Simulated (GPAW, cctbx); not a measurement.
# TePb under hydrostatic strain (PBE): the mean inner potential

Strain changes the phase that electron holography measures. Question: does V₀ of TePb scale with the atom density n, as it must for free atoms?

TePb (Fm-3m, 8 atoms in the cube) is run at 7 fixed lattice constants; settings at the smallest: PBE, 600 eV, 6×6×6 k-points, Fermi–Dirac width 0.02 eV. All densities: GPAW, PBE, all-electron density rebuilt from PAW, static atoms, no spin–orbit coupling; “free” means superposed spherical PBE atoms. V₀ of the crystal comes from an unrelaxed slab of 16 atoms, normal [001] (PBE, 500 eV, 3×3×1 k-points, Fermi–Dirac width 0.02 eV).

| a (Å) | n (atoms per 100 Å³) | V₀ free (V) | V₀ crystal (V) |
| --- | --- | --- | --- |
| 6.2976 | 3.203 | 18.49 | 17.42 |
| 6.4813 | 2.938 | 16.96 | 15.97 |
| 6.5600 | 2.834 | 16.36 | 15.40 |
| 6.6453 | 2.726 | 15.74 | 14.81 |
| 6.7306 | 2.624 | 15.15 | 14.26 |
| 6.8224 | 2.519 | 14.54 | 13.69 |

**Problem.** Fit V₀ of the crystal against n and predict it at a = 6.3960 Å.

Take x = n − 2.8. Least squares by hand for V₀ = A + B·x, n = 6: Σx = 0.0440, Σy = 91.550, Σx² = 0.29802, Σxy = 2.295. B = (nΣxy − ΣxΣy)/(nΣx² − (Σx)²) = 5.454, A = (Σy − BΣx)/n = 15.218. Residuals: 0.00, 0.00, 0.00, 0.00, 0.00, 0.00 V.

At x = 0.257 the line gives 16.62 V.

The withheld run gives 16.62 V: the line misses by 0.00 V, on a range of 3.73 V across the series. Its full row: a (Å) 6.3960, n (atoms per 100 Å³) 3.057, V₀ free (V) 17.65, V₀ crystal (V) 16.62.

Free atoms give V₀ ∝ n exactly (5.773 V per unit of n). The crystal follows n^1.00, close to proportion. Bonding and surfaces lower V₀ by 6 % at the largest cell and 6 % at the smallest. The slab's surface dipoles are part of these values.

Wall times in the study that this comes from, which may hold more runs than are used here (TePb), on shared hosts:

| program | run | level | atoms | k-mesh | cutoff | hardware | runs | wall time |
| --- | --- | --- | --- | --- | --- | --- | --- | --- |
| GPAW | SCF and density | PBE | 2 | 6×6×6 | 600 eV | 4 MPI ranks of Arm Neoverse V2 | 7 | 6 to 6.5 s each |
| cctbx | structure factors | – | – | – | – | 1 thread of Arm Neoverse V2 | 7 | 0.26 to 0.29 s each |
| GPAW | slab of the crystal | PBE | – | 3×3×1 | 500 eV | 4 MPI ranks of Arm Neoverse V2 | 7 | 74 to 78 s each |

Each time is that of one step. Some steps read the files of earlier runs, which need not all be listed here.
